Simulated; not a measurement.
Records of electronic-structure calculations.

```json
{"subject": "ZnCd7S8 (Cd on 88 % of the Zn sites, one arrangement): unfolded bands", "lattice_ang": [[0.0, 5.7774, 5.7774], [5.7774, 0.0, 5.7774], [5.7774, 5.7774, 0.0]], "atoms": [["Cd", 0.0012, 0.9988, 0.0012], ["Cd", 0.0012, 0.9988, 0.4988], ["Zn", 0.0, 0.5, 0.0], ["Cd", 0.0012, 0.5012, 0.4988], ["Cd", 0.4988, 0.9988, 0.0012], ["Cd", 0.5, 0.0, 0.5], ["Cd", 0.4988, 0.5012, 0.0012], ["Cd", 0.4988, 0.5012, 0.4988], ["S", 0.1186, 0.1442, 0.1186], ["S", 0.1251, 0.125, 0.625], ["S", 0.1186, 0.6186, 0.1186], ["S", 0.1186, 0.6186, 0.6442], ["S", 0.625, 0.125, 0.1251], ["S", 0.625, 0.125, 0.625], ["S", 0.6442, 0.6186, 0.1186], ["S", 0.625, 0.6251, 0.625]], "method": "DFT, LDA, plane-wave PAW, scalar-relativistic; PAW set soft_1", "program": "unnamed code", "settings_of_one_run": "cutoff 420 eV, 4×4×4 k-mesh, Fermi-Dirac occupations, smearing width 0.02 eV, photon energies (21.2, 60, 100, 1486.7, 8047.8) eV, gaussian fwhm 0.35 eV, lorentzian fwhm at zero 0.2 eV, lorentzian slope 0.03 eV per eV, sample temperature 300 K, light unpolarised, analyser angle 90 deg from the beam (unpolarised) or the polarisation (linear), emission gaussian fwhm 0.2 eV, DOS method Gaussian, spectral half width 0.1 eV, supercell matrix ([2, 0, 0], [0, 2, 0], [0, 0, 2]), paw, PAW set soft 1", "cost": "2 runs, 51 s in all on 4 threads of Intel Xeon Platinum 8488C (Sapphire Rapids), shared host (the runs of this entry)", "notes": "The structure was built from a prototype and need not be the compound’s stable phase. Spin–orbit coupling is left out, which matters for the heavy atoms here. Semilocal Kohn–Sham gaps are too small.", "results": {"least_gap_of_the_main_run_on_its_meshes_and_path": "0.93 eV", "valence_top_among_the_solved_points": "0.00 eV, weight 0.95 at (0.00, 0.00, 0.00) of the small cell's zone", "conduction_bottom_among_the_solved_points": "0.93 eV, weight 0.97 at (0.00, 0.00, 0.00) of the small cell's zone", "weight_of_the_stored_levels_near_the_edges_6_ev_each_way_at_most_held_by_levels_of_under_half_a_state": "21 %, in 8.5 levels a point", "strongest_listed_peak_within_13_ev_of_the_zero_at_1486p7_ev": "7.4 eV binding, mostly Cd 4d", "strongest_listed_peak_within_13_ev_of_the_zero_at_21p2_ev": "7.4 eV binding, mostly Cd 4d", "cd_4d_centre_of_the_filled_part": "-7.25 eV (10.0 states an atom)"}}
```

[Logs are printed without paths, hosts, clocks, repeated set-up lines and the standing remarks that a program may print on its own settings, such as how far it seeks lower states.]

[Hosts, paths, dates, database ids (printed as entryN), source tags and the programs' standing remarks are cut or masked in the printed files.]

[Maps of the electrostatic potential energy from the program leave out the sawtooth potential of an applied field or a dipole correction, so their vacuum need not be flat; work functions include it.]
